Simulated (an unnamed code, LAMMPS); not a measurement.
# Glassy NaFeSi2O6 (120 atoms): a short ab initio trajectory, part 3 of 3

How do the atoms of glassy NaFeSi2O6 (120 atoms) move, and what local order do they keep?

unnamed code; Kohn-Sham DFT, PBE, PAW (set soft_2), plane waves.

The cell: 12 Fe, 12 Na, 72 O and 24 Si. The quench rate of 10 K/ps is many orders above laboratory rates. The network of bonds at the start is that of the classical potential that made the cell. Without a Hubbard term or exact exchange, open shells on Fe are likely too delocalised. Only the Γ point is sampled, in a cell whose shortest periodic width is 12 Å.

So far, density (g/cm³): step 5 (distances and neighbours late in the run) 2.76.

### 6. Single point at the last frame

The last frame is solved again with fuller output, to read the electronic structure of a thermally displaced geometry.

Input file input.yaml:

```yaml
crystal:
  lattice:
    - [11.8563, 0.0, 0.0]
    - [0.0, 11.8563, 0.0]
    - [0.0, 0.0, 11.8563]
  atoms:
    - { symbol: Fe, position: [0.11732, 0.21424, 0.26914], spin: 5.0 }
    - { symbol: Fe, position: [0.38485, 0.27605, 0.33664], spin: -5.0 }
    - { symbol: Fe, position: [0.35076, 0.14792, 0.90238], spin: 5.0 }
    - { symbol: Fe, position: [0.15889, 0.75947, 0.14631], spin: -5.0 }
    - { symbol: Fe, position: [0.10447, 0.03656, 0.0656], spin: -5.0 }
    - { symbol: Fe, position: [0.20761, 0.15253, 0.69749], spin: 5.0 }
    - { symbol: Fe, position: [0.88013, 0.87102, 0.17514], spin: 5.0 }
    - { symbol: Fe, position: [0.66739, 0.85562, 0.84906], spin: -5.0 }
    - { symbol: Fe, position: [0.43565, 0.88983, 0.95466], spin: -5.0 }
    - { symbol: Fe, position: [0.61694, 0.12942, 0.31491], spin: -5.0 }
    - { symbol: Fe, position: [0.54255, 0.61964, 0.46781], spin: 5.0 }
    - { symbol: Fe, position: [0.58566, 0.89332, 0.15227], spin: -5.0 }
    - { symbol: Na, position: [0.86347, 0.25069, 0.13193] }
    - { symbol: Na, position: [0.71836, 0.89374, 0.45386] }
    - { symbol: Na, position: [0.35161, 0.54142, 0.30524] }
    - { symbol: Na, position: [0.90693, 0.9674, 0.94328] }
    - { symbol: Na, position: [0.06613, 0.44672, 0.74] }
    - { symbol: Na, position: [0.77753, 0.65655, 0.66005] }
    - { symbol: Na, position: [0.1025, 0.96087, 0.32169] }
    - { symbol: Na, position: [0.82032, 0.34242, 0.79484] }
    - { symbol: Na, position: [0.52556, 0.47645, 0.68907] }
    - { symbol: Na, position: [0.16429, 0.1177, 0.48191] }
    - { symbol: Na, position: [0.17566, 0.7981, 0.61043] }
    - { symbol: Na, position: [0.03212, 0.49459, 0.0773] }
    - { symbol: O, position: [0.64209, 0.23379, 0.99784] }
    - { symbol: O, position: [0.2055, 0.20804, 0.87847] }
    - { symbol: O, position: [0.16211, 0.47297, 0.49214] }
    - { symbol: O, position: [0.13063, 0.80991, 0.84305] }
    - { symbol: O, position: [0.56843, 0.27172, 0.3682] }
    - { symbol: O, position: [0.80265, 0.59333, 0.99903] }
    - { symbol: O, position: [0.84498, 0.11512, 0.74163] }
    - { symbol: O, position: [0.25021, 0.19954, 0.35999] }
    - { symbol: O, position: [0.63103, 0.05485, 0.12955] }
    - { symbol: O, position: [0.26335, 0.76049, 0.26707] }
    - { symbol: O, position: [0.66068, 0.43222, 0.06646] }
    - { symbol: O, position: [0.55292, 0.28765, 0.60725] }
    - { symbol: O, position: [0.37482, 0.7394, 0.01079] }
    - { symbol: O, position: [0.39588, 0.95872, 0.10992] }
    - { symbol: O, position: [0.40853, 0.68935, 0.40705] }
    - { symbol: O, position: [0.35029, 0.91155, 0.4056] }
    - { symbol: O, position: [0.56203, 0.46448, 0.4707] }
    - { symbol: O, position: [0.01694, 0.78052, 0.23522] }
    - { symbol: O, position: [0.86553, 0.50064, 0.63928] }
    - { symbol: O, position: [0.72678, 0.93266, 0.72418] }
    - { symbol: O, position: [0.07463, 0.59157, 0.30968] }
    - { symbol: O, position: [0.07941, 0.02584, 0.90781] }
    - { symbol: O, position: [0.29633, 0.97086, 0.91159] }
    - { symbol: O, position: [0.99748, 0.1371, 0.36037] }
    - { symbol: O, position: [0.30208, 0.48592, 0.66648] }
    - { symbol: O, position: [0.48439, 0.79423, 0.23893] }
    - { symbol: O, position: [0.43622, 0.15044, 0.2514] }
    - { symbol: O, position: [0.60516, 0.10432, 0.69946] }
    - { symbol: O, position: [0.20494, 0.97235, 0.71356] }
    - { symbol: O, position: [0.90827, 0.28453, 0.61364] }
    - { symbol: O, position: [0.87342, 0.94896, 0.33088] }
    - { symbol: O, position: [0.35497, 0.38173, 0.46838] }
    - { symbol: O, position: [0.41066, 0.07643, 0.55297] }
    - { symbol: O, position: [0.94477, 0.41471, 0.4404] }
    - { symbol: O, position: [0.23024, 0.37064, 0.02273] }
    - { symbol: O, position: [0.38229, 0.53037, 0.07679] }
    - { symbol: O, position: [0.77358, 0.7416, 0.82811] }
    - { symbol: O, position: [0.49548, 0.05867, 0.93836] }
    - { symbol: O, position: [0.57382, 0.98292, 0.38406] }
    - { symbol: O, position: [0.95325, 0.00388, 0.13245] }
    - { symbol: O, position: [0.77421, 0.16784, 0.33563] }
    - { symbol: O, position: [0.67108, 0.6977, 0.40016] }
    - { symbol: O, position: [0.09394, 0.19303, 0.0767] }
    - { symbol: O, position: [0.48845, 0.88021, 0.57392] }
    - { symbol: O, position: [0.61824, 0.40557, 0.83598] }
    - { symbol: O, position: [0.51617, 0.82074, 0.79362] }
    - { symbol: O, position: [0.96885, 0.66635, 0.87175] }
    - { symbol: O, position: [0.5707, 0.6627, 0.61922] }
    - { symbol: O, position: [0.09698, 0.3786, 0.28565] }
    - { symbol: O, position: [0.03419, 0.35833, 0.92513] }
    - { symbol: O, position: [0.87291, 0.79347, 0.03259] }
    - { symbol: O, position: [0.20397, 0.30048, 0.63034] }
    - { symbol: O, position: [0.74713, 0.35436, 0.49361] }
    - { symbol: O, position: [0.21226, 0.08104, 0.1804] }
    [... 36 atom lines left out ...]
    - { symbol: Si, position: [0.60745, 0.33545, 0.48899] }
    - { symbol: Si, position: [0.26193, 0.40763, 0.56109] }
    - { symbol: Si, position: [0.66821, 0.56883, 0.06129] }
    - { symbol: Si, position: [0.99662, 0.69332, 0.35717] }
    - { symbol: Si, position: [0.37503, 0.79252, 0.32653] }
    - { symbol: Si, position: [0.91492, 0.14796, 0.61633] }
magnetization:
  spin_polarized: true
kpoints:
  mp_grid: { grid: [1, 1, 1] }
hamiltonian:
  xc: pbe
scf:
  occupations: { method: gaussian, width: 0.025 }
  lower_state_search: "off"
output:
  forces: true
  stress: true
  populations: true
  dos:
    method: { smearing: { sigma: 0.15 } }
    de: 0.1
    projected: { site_lists: { Fe: [Fe], Na: [Na], O: [O], Si: [Si] } }
  eigenvalues: true
  write_density: true
  write_potential: true
  volumetric_format: npy
```

Command:

```sh
$ dft run input.yaml --threads 16 --pin off --max-ram 31232MiB --backend cpu --events-out ev --progress --plain --runs-dir out
```

Numbers of over 12 decimals in the logs are rounded to 6 here.

Log:

```text
[...]
Crystal: 120 atoms, lattice volume = 1666.662 Å³
Basis set: ecut = 420 eV, 32531 PW (Γ), exchange–correlation on 160×160×160 points (8 copies of the dense FFT grid, shifted against one another)
Bands: 564, of which v1, the nominal top of the filled ones, is band 414 counted from 1 (413 counted from 0)
Symmetry: 1 space group operations
[...]
k-points: 1
[...]
Starting moments: Σ|m| = 60 μB on 12 of 120 sites
[...]
SCF iter   1: F=—  HF=-127952.378113 eV  |F-HF|=—  |Δ(HF+E_count)|=         —  Δρ=2.25e-1 (↑2.25e-1 ↓2.07e-1)  dr2=3.40e3  dr2_m=2.89e2  M=-5.995 μB ∫|m|=15.686 μB  β_m=0.30  ethr=3.10e-3  ⟨swp⟩=6.5  Hψ=4701  notcnv=0  defer=36
[...]
SCF iter  83: F=—  HF=-127788.222361 eV  |F-HF|=—  |Δ(HF+E_count)|=   2.41e-4  Δρ=1.13e-3 (↑1.13e-3 ↓4.99e-4)  dr2=3.61e-2  dr2_m=5.59e-3  M=-9.091 μB ∫|m|=54.523 μB  ethr=7.56e-8  ⟨swp⟩=14.0  Hψ=7183  notcnv=0
[...]
iteration 83: the SCF's residuals had fallen too slowly under its mixing. It goes on by minimising its free energy, and can end on another state than longer mixing would; under `scf.algorithm: density_mixing` no SCF does so, but by `scf.convergence.dm_fallback`
SCF iter  84: F=—  HF=-127788.227020 eV  |F-HF|=—  |Δ(HF+E_count)|=   4.66e-3  Δρ=3.75e-3 (↑3.60e-3 ↓3.75e-3)  dr2=6.73e-1  dr2_m=1.01e-1  M=-8.533 μB ∫|m|=54.536 μB  ethr=7.56e-8  ⟨swp⟩=7.0  Hψ=7735  notcnv=0
[...]
SCF iter  91: F=-127788.222194 eV  HF=-127788.222194 eV  |F-HF|=1.67e-9  |Δ(HF+E_count)|=  2.91e-11  Δρ=2.08e-7 (↑2.08e-7 ↓1.57e-7)  dr2=1.86e-9  dr2_m=2.31e-10  M=-9.022 μB ∫|m|=54.519 μB  ethr=1.00e-12  ⟨swp⟩=4.0  Hψ=4735  notcnv=0
SCF 1 converged in 91 iterations: F = -127788.222194 eV  dr2 = 1.86e-9
[...]
SCF converged after 91 iterations
Stability not told: the SCF's own minimisation came to no verdict on its close; the lowest value that the minimisation read is 1.7e-1 (residual 2.1e-1): no lower mode is shown, and none is ruled out
Magnetization: -9.0217 μB (409.4892 up, 418.5108 down)
Absolute magnetization: 54.5447 μB (∫|ρ↑−ρ↓|, with the PAW one-centre terms)
[...]
Per-site moments (μB) at R_I (Å): [(3.474180, 0.790568), (-3.453572, 0.765940), (3.524412, 0.768886), (-3.466004, 0.764650), (-2.665135, 0.721056), [...]
Free energy (F): -127788.222194 eV
[...]
Internal energy: -127788.204426 eV  (E = F + TS)
E sigma→0 (E₀):  -127788.213310 eV
Entropy (-TS):   -0.017768 eV (-0.148 meV/atom)
Fermi energy:    5.064988 eV
[...]
--- Forces (eV/Å), atoms counted from 1 ---
  atom   1  Fe     1.14164232    -0.13891218     0.11369346
  atom   2  Fe    -0.73358391    -0.20688590     0.95530632
  atom   3  Fe     0.78497211    -1.03784293     0.03953710
  atom   4  Fe    -0.45688107    -0.16096362    -0.85136443
  atom   5  Fe    -0.52388444    -0.21883195     0.15957065
  atom   6  Fe    -0.90058706     0.31095100     1.46916001
  atom   7  Fe     1.22323370     0.43421089     0.42177968
  atom   8  Fe    -1.09214483     0.01279850     0.39652665
  atom   9  Fe    -1.11297885    -0.62131288     1.03488527
  atom  10  Fe    -0.28006714    -0.72519699    -0.81006889
  atom  11  Fe     0.96558568     0.40252200    -1.25267569
  atom  12  Fe    -0.99321998    -1.06868083     1.90242979
  atom  13  Na    -0.20079386    -0.36101956     0.17857426
  atom  14  Na     0.35685804    -0.41072064     0.19638145
[...]
atom 119  Si     3.05124216     1.17505806    -1.15503097
  atom 120  Si     2.87809605    -1.38847848     2.03966579
  max |Σ_I F_I| component: 7.29e-5 eV/Å
--- Stress (GPa, compression-positive) ---
       -2.802555      -1.421606       1.260199
       -1.421608       0.340968      -0.922287
        1.260197      -0.922286      -1.931558
  P = ⅓ Tr σ = -1.4644 GPa (-14.644 kbar)
--- Band table (eV) ---
[...]
--- Löwdin populations: 120 sites ---
  site symbol       q [e]    m [muB]
     0     Fe     14.5971     3.7569
     1     Fe     14.5200    -3.7270
     2     Fe     14.5178     3.8404
[...]
119     Si      2.3141     0.0142
  spilling = 0.008924 (of n_electrons = 828.000000)
```

Wall time 3.7 min (16 threads of Arm Neoverse V2, shared host); peak memory 5.7 GiB; 56 min of CPU time.

Numbers from this run:

- free energy: -127788.2222 eV
- free energy per atom: -1064.9019 eV/atom
- SCF cycles: 91
- pressure: -1.464 GPa
- r.m.s. force component: 1.186 eV/Å
- longest force: 5.131 eV/Å
- Fermi energy: 5.065 eV
- levels partly filled by over 2 per cent: 3
- total moment: -9.022 μB
- absolute moment: 54.54 μB
- spilling of the projection: 0.008924

Neighbours are counted within 2.16 Å (O-Si), 2.62 Å (O-Fe), 2.93 Å (O-Na), the cutoffs taken from the dynamics.

Length of the force by element and coordination:

| element | coordination | atoms | mean length of the force (eV/Å) | spread | least | most |
| --- | --- | --- | --- | --- | --- | --- |
| Fe | all | 12 | 1.36 | 0.436 | 0.590 | 2.40 |
| Fe | 4 | 2 | 1.31 | 0.326 | 0.980 | 1.63 |
| Fe | 5 | 9 | 1.34 | 0.469 | 0.590 | 2.40 |
| Fe | 6 | 1 | 1.64 | 0 | 1.64 | 1.64 |
| Na | all | 12 | 0.564 | 0.278 | 0.194 | 1.25 |
| Na | 2 | 1 | 0.45 | 0 | 0.45 | 0.45 |
| Na | 3 | 1 | 0.194 | 0 | 0.194 | 0.194 |
| Na | 4 | 6 | 0.559 | 0.316 | 0.285 | 1.25 |
| Na | 5 | 3 | 0.720 | 0.186 | 0.579 | 0.982 |
| Na | 6 | 1 | 0.605 | 0 | 0.605 | 0.605 |
| O | all | 72 | 1.78 | 0.812 | 0.486 | 4.03 |
| O | 2 | 22 | 1.94 | 0.813 | 0.843 | 4.03 |
| O | 3 | 39 | 1.78 | 0.826 | 0.486 | 3.88 |
| O | 4 | 11 | 1.50 | 0.666 | 0.790 | 2.53 |
| Si | all | 24 | 2.73 | 0.933 | 1.27 | 5.13 |

Löwdin charges by element and coordination (they lack the spilled electrons, 0.062 e an atom on average):

| element | coordination | atoms | mean charge (e) | spread | least | most |
| --- | --- | --- | --- | --- | --- | --- |
| Fe | all | 12 | 1.46 | 0.051 | 1.33 | 1.54 |
| Fe | 4 | 2 | 1.48 | 5.0e-4 | 1.48 | 1.48 |
| Fe | 5 | 9 | 1.44 | 0.0492 | 1.33 | 1.49 |
| Fe | 6 | 1 | 1.54 | 0 | 1.54 | 1.54 |
| Na | all | 12 | 0.806 | 0.0188 | 0.766 | 0.833 |
| Na | 2 | 1 | 0.833 | 0 | 0.833 | 0.833 |
| Na | 3 | 1 | 0.815 | 0 | 0.815 | 0.815 |
| Na | 4 | 6 | 0.804 | 0.0207 | 0.766 | 0.819 |
| Na | 5 | 3 | 0.798 | 0.014 | 0.779 | 0.811 |
| Na | 6 | 1 | 0.800 | 0 | 0.800 | 0.800 |
| O | all | 72 | -0.829 | 0.0494 | -0.961 | -0.643 |
| O | 2 | 22 | -0.793 | 0.043 | -0.904 | -0.643 |
| O | 3 | 39 | -0.842 | 0.0415 | -0.949 | -0.777 |
| O | 4 | 11 | -0.858 | 0.0468 | -0.961 | -0.794 |
| Si | all | 24 | 1.66 | 0.0342 | 1.59 | 1.74 |

Magnetic moments by element and coordination:

| element | coordination | atoms | mean moment (μB) | spread | least | most |
| --- | --- | --- | --- | --- | --- | --- |
| Fe | all | 12 | -0.539 | 3.42 | -3.74 | 3.54 |
| Fe | 4 | 2 | 0.0359 | 3.50 | -3.47 | 3.54 |
| Fe | 5 | 9 | -0.310 | 3.41 | -3.57 | 3.52 |
| Fe | 6 | 1 | -3.74 | 0 | -3.74 | -3.74 |
| Na | all | 12 | -1.0e-4 | 4.0e-4 | -0.001 | 5.0e-4 |
| Na | 2 | 1 | -0.001 | 0 | -0.001 | -0.001 |
| Na | 3 | 1 | -3.0e-4 | 0 | -3.0e-4 | -3.0e-4 |
| Na | 4 | 6 | 0 | 4.0e-4 | -8.0e-4 | 5.0e-4 |
| Na | 5 | 3 | 1.0e-4 | 1.0e-4 | -1.0e-4 | 3.0e-4 |
| Na | 6 | 1 | 1.0e-4 | 0 | 1.0e-4 | 1.0e-4 |
| O | all | 72 | -0.0175 | 0.109 | -0.429 | 0.219 |
| O | 2 | 22 | -0.0333 | 0.0973 | -0.353 | 0.138 |
| O | 3 | 39 | -0.0233 | 0.121 | -0.429 | 0.219 |
| O | 4 | 11 | 0.0347 | 0.0637 | -0.0545 | 0.133 |
| Si | all | 24 | -3.0e-4 | 0.0025 | -0.005 | 0.0052 |

Density of states as counts of states in windows of 1 eV (from the Fermi level), total and the larger projections:

| from (eV) | to (eV) | total up | total down | O p | Fe d | Si p |
| --- | --- | --- | --- | --- | --- | --- |
| -10 | -9 | 6.5 | 6.5 | 8.7 | 0.1 | 1.0 |
| -9 | -8 | 8.0 | 8.2 | 11.3 | 0.5 | 1.6 |
| -8 | -7 | 12.3 | 12.7 | 17.7 | 1.8 | 3.3 |
| -7 | -6 | 22.2 | 25.5 | 32.6 | 6.7 | 5.1 |
| -6 | -5 | 35.7 | 36.1 | 49.1 | 14.1 | 4.3 |
| -5 | -4 | 41.4 | 41.7 | 61.7 | 14.5 | 2.7 |
| -4 | -3 | 44.7 | 43.9 | 70.9 | 12.2 | 1.9 |
| -3 | -2 | 35.9 | 38.1 | 59.9 | 10.6 | 1.1 |
| -2 | -1 | 26.4 | 28.3 | 44.3 | 8.0 | 0.8 |
| -1 | 0 | 4.3 | 4.8 | 4.7 | 3.8 | 0.1 |
| 0 | 1 | 19.9 | 17.7 | 6.3 | 30.0 | 0.3 |
| 1 | 2 | 10.5 | 5.4 | 3.6 | 11.0 | 0.2 |
| 2 | 3 | 5.1 | 3.8 | 1.9 | 4.0 | 0.2 |
| 3 | 4 | 3.6 | 3.9 | 1.0 | 0.1 | 0.6 |
| 4 | 5 | 9.1 | 8.5 | 2.2 | 0.1 | 2.7 |

Between -26 and -10 eV lie 225 more states.

The stored curve holds about 708 of the 828 electrons; the rest, give or take the few that broadening carries across the Fermi level, lie in deeper levels below its range.

The levels nearest the highest filled one (over half full), pooled over k-points and spins:

| level less the highest filled one (eV) | occupation |
| --- | --- |
| -0.668 | 1 |
| -0.622 | 1 |
| -0.620 | 1 |
| -0.570 | 1 |
| -0.349 | 1 |
| 0 | 0.511 |
| 0.0081 | 0.334 |
| 0.0185 | 0.153 |
| 0.0519 | 0.002 |
| 0.146 | 0 |
| 0.189 | 0 |
| 0.221 | 0 |

Spin density in the bc plane at fractional x = 0.359, with atoms of Fe and Na and O and Si within 0.2 Å of it.

Values in e/Å³, 13 rows by 16 columns, each cell a mean:
```
 0.0  0.3  1.6  0.3  0.0  0.0  0.0  0.0  0.0  0.0  0.0  0.0  0.0 -0.1 -0.1  0.0
 0.0  0.6  3.5  0.6  0.0  0.0  0.0  0.0  0.0  0.0  0.0  0.0  0.0  0.0  0.0  0.0
 0.0  0.0  0.1  0.0  0.0  0.0  0.0  0.0  0.0  0.0  0.0  0.0  0.0  0.0  0.0  0.0
 0.0  0.0  0.1  0.0  0.0  0.0  0.0  0.0  0.0  0.0  0.0  0.0  0.0  0.0  0.0  0.0
 0.0  0.0  0.0  0.0  0.0  0.0  0.0  0.0  0.0  0.0  0.0  0.0  0.0  0.0  0.0  0.0
 0.0  0.0  0.0  0.0  0.0  0.0  0.0  0.0  0.0  0.0  0.0  0.0  0.0  0.0  0.0  0.0
 0.0  0.0  0.0  0.0  0.0  0.0 -0.1  0.0  0.0  0.0  0.0  0.0  0.0  0.0  0.0  0.0
 0.0  0.0  0.0 -0.1 -0.2  0.0  0.0  0.0  0.0  0.0  0.0  0.0  0.0  0.0  0.0  0.0
 0.0  0.0  0.0 -0.3 -2.8 -0.5  0.0  0.0  0.0  0.0  0.0  0.0  0.0  0.0  0.0  0.0
 0.0  0.0  0.0  0.0 -0.3 -0.1  0.0  0.0  0.0  0.0  0.0  0.0  0.0  0.0  0.0  0.0
 0.0  0.0  0.0  0.0  0.0 -0.1 -0.1  0.0  0.0  0.0  0.0  0.0  0.0  0.0  0.0  0.0
 0.0  0.0  0.0  0.0  0.0  0.0  0.0  0.0  0.0  0.0  0.0  0.0  0.0  0.0  0.0 -0.1
 0.0  0.0  0.1  0.1  0.0  0.0  0.0  0.0  0.0  0.0  0.0 -0.1 -0.1  0.0  0.0  0.0
```
Columns run along b (11.9 Å), rows up along c (11.9 Å). Atoms in or near the plane, at fractional coordinates: Fe at (0.15, 0.90), Na at (0.54, 0.31), O at (0.74, 0.01), O at (0.91, 0.41), O at (0.38, 0.47), O at (0.17, 0.06), O at (0.72, 0.69), Si at (0.08, 0.16), Si at (0.38, 0.07), Si at (0.79, 0.33).

Electrostatic potential energy in the bc plane at fractional x = 0.359, with atoms of Fe and Na and O and Si within 0.2 Å of it. With pseudopotentials it is smooth inside the atoms' cores, unlike the true potential.

Ten even steps from '0' (-46 eV) to '9' (11 eV), each cell a mean:
```
998755689998889999877786458877789
997300268999999999988899999877788
997200158999999999878999999988888
998633589999999998558999999999999
999988899999999998656789999999999
999974379999999987422588999999999
999973269999999987533652269999999
999998799999999878877840049999999
999999999999999888999986689999999
998899999999888999999999999999999
986699999999888999999999999999999
888899999997447999999999999999988
899999999993015999999999999998778
999999998886348999999977888872138
999999874347899998889966754552138
999999840005899873368988400156789
999999852126899840038998510158999
998899987677789874368999765689999
865578999962149998889999999999999
720027999972158999999999999999998
620027899986457888899999999999854
764453479861003742379999999999744
998840159861002752378997569999988
999974589986446888777883027988899
```
Columns run along b (11.9 Å; values clipped at the 3rd and 97th percentile), rows up along c (11.9 Å). Atoms in or near the plane, at fractional coordinates: Fe at (0.15, 0.90), Na at (0.54, 0.31), O at (0.74, 0.01), O at (0.91, 0.41), O at (0.38, 0.47), O at (0.17, 0.06), O at (0.72, 0.69), Si at (0.08, 0.16), Si at (0.38, 0.07), Si at (0.79, 0.33).

Mean Löwdin charges: Fe +1.46, Na +0.81, O -0.83, Si +1.66 e (they miss 0.89 % of the electrons, so they add up to more than the cell's charge). The cell holds a total moment of -9.02 μB, from site moments of up to 3.7 μB that point both ways; no search proves this magnetic order the lowest. Within 0.4 eV of the Fermi level the largest share is Fe d (80 % of the projected weight).

A closer look about O67, which has 4 bonded neighbours where the commonest count for O is 3: 12 atoms, nearest first, numbered in the order of the input, with positions taken from that point.

| atom | x | y | z | distance (Å) | bonds | Löwdin charge (e) | moment (μB) | Fx | Fy | Fz (eV/Å) |
| --- | --- | --- | --- | --- | --- | --- | --- | --- | --- | --- |
| O67 | 0.00 | 0.00 | 0.00 | 0.00 | 4 | -0.82 | 0.01 | -1.41 | 2.03 | -0.52 |
| Si103 | 0.46 | 1.10 | -1.23 | 1.72 | 4 | 1.62 | 0.00 | 1.44 | -2.10 | 0.01 |
| Fe5 | 0.12 | -1.86 | -0.13 | 1.86 | 5 | 1.33 | -2.67 | -0.52 | -0.22 | 0.16 |
| O78 | 1.40 | -1.33 | 1.23 | 2.29 | 4 | -0.79 | 0.01 | 0.49 | -1.63 | 1.72 |
| Fe1 | 0.28 | 0.25 | 2.28 | 2.31 | 5 | 1.40 | 3.47 | 1.14 | -0.14 | 0.11 |
| O26 | 1.32 | 0.18 | -2.35 | 2.70 | 3 | -0.82 | 0.22 | -0.37 | 0.38 | -0.96 |
| O59 | 1.62 | 2.11 | -0.64 | 2.73 | 3 | -0.80 | 0.00 | 1.22 | 0.76 | 1.00 |
| O74 | -0.71 | 1.96 | -1.80 | 2.75 | 3 | -0.95 | 0.00 | -1.68 | 0.82 | -0.42 |
| O46 | -0.17 | -1.98 | -2.00 | 2.82 | 3 | -0.79 | -0.10 | 0.67 | -0.77 | -0.10 |
| O64 | -1.67 | -2.24 | 0.66 | 2.87 | 4 | -0.81 | 0.02 | 0.50 | 0.27 | -0.77 |
| Na13 | -2.73 | 0.68 | 0.65 | 2.89 | 2 | 0.83 | 0.00 | -0.20 | -0.36 | 0.18 |
| O84 | 2.97 | -0.23 | -0.23 | 2.99 | 2 | -0.79 | 0.14 | 0.58 | 1.28 | -0.93 |

The column of bonds counts only the pairs O-Si within 2.16 Å, O-Fe within 2.62 Å, O-Na within 2.93 Å; other neighbours, such as metal atoms beside each other in a compound, aren't counted, and periodic images can show an atom twice.

### 7. Results

```json
{
 "mean temperature, second half": "790 K",
 "temperature swing, second half": "35.6 K",
 "mean pressure, second half": "-0.4259 GPa",
 "slope of the conserved energy against time, by least squares": "0.0437 meV/atom/ps",
 "free energy per atom": "-1064.9019 eV/atom",
 "pressure": "-1.464 GPa",
 "r.m.s. force component": "1.186 eV/Å",
 "wall time of the 3 DFT runs": "58 min"
}
```

What this shows: Over the second half of 110 fs the temperature averages 790 K with swings of 36 K r.m.s. The conserved energy stays within 0.11 meV/atom, peak to peak. The count of bonds goes from 208 in the first frame to 205 in the last, by one set of cutoffs: 13 pairs passed out of them and 10 came within. The run spans 0.11 ps, too short for its means to be equilibrium values. Counting bonds as in the table, 75 % of Fe atoms have 5, 50 % of Na atoms have 4, 54 % of O atoms have 3 and all Si atoms have 4 bonded neighbours. Counting bonds to Si alone, not to Fe, 39 % of the oxygens join two of these atoms and 56 % one; 6 % join none. 3 levels are partly filled, by over 2 % (at Γ alone): at this level the cell shows no clear gap. Levels of broken or missing bonds inside a gap of the host would look the same.

The cell holds a total moment of -9.02 μB, from site moments of up to 3.7 μB that point both ways; no search proves this magnetic order the lowest.

**Limits.** In the spin-polarised runs the search for a state of lower energy was switched off. The starting topology of bonds comes from the classical model; in DFT 13 of its 208 bonded pairs passed out of the cutoffs and 10 came within them. The run was spin polarised, started with 5 moments up and 7 down in a pattern of our own, ending at -9.0 μB in the cell; that starting order needn't be the real material's, and it bears on forces, charges and levels. The stress is far from hydrostatic: its diagonal is -2.8, 0.3, -1.9 GPa, compression counted positive. The pressure of a single frame lacks the kinetic term, about 0.79 GPa here.

[Logs are printed without paths, hosts, clocks, repeated set-up lines and the standing remarks that a program may print on its own settings, such as how far it seeks lower states.]

[Hosts, paths, dates, database ids (printed as entryN), source tags and the programs' standing remarks are cut or masked in the printed files.]
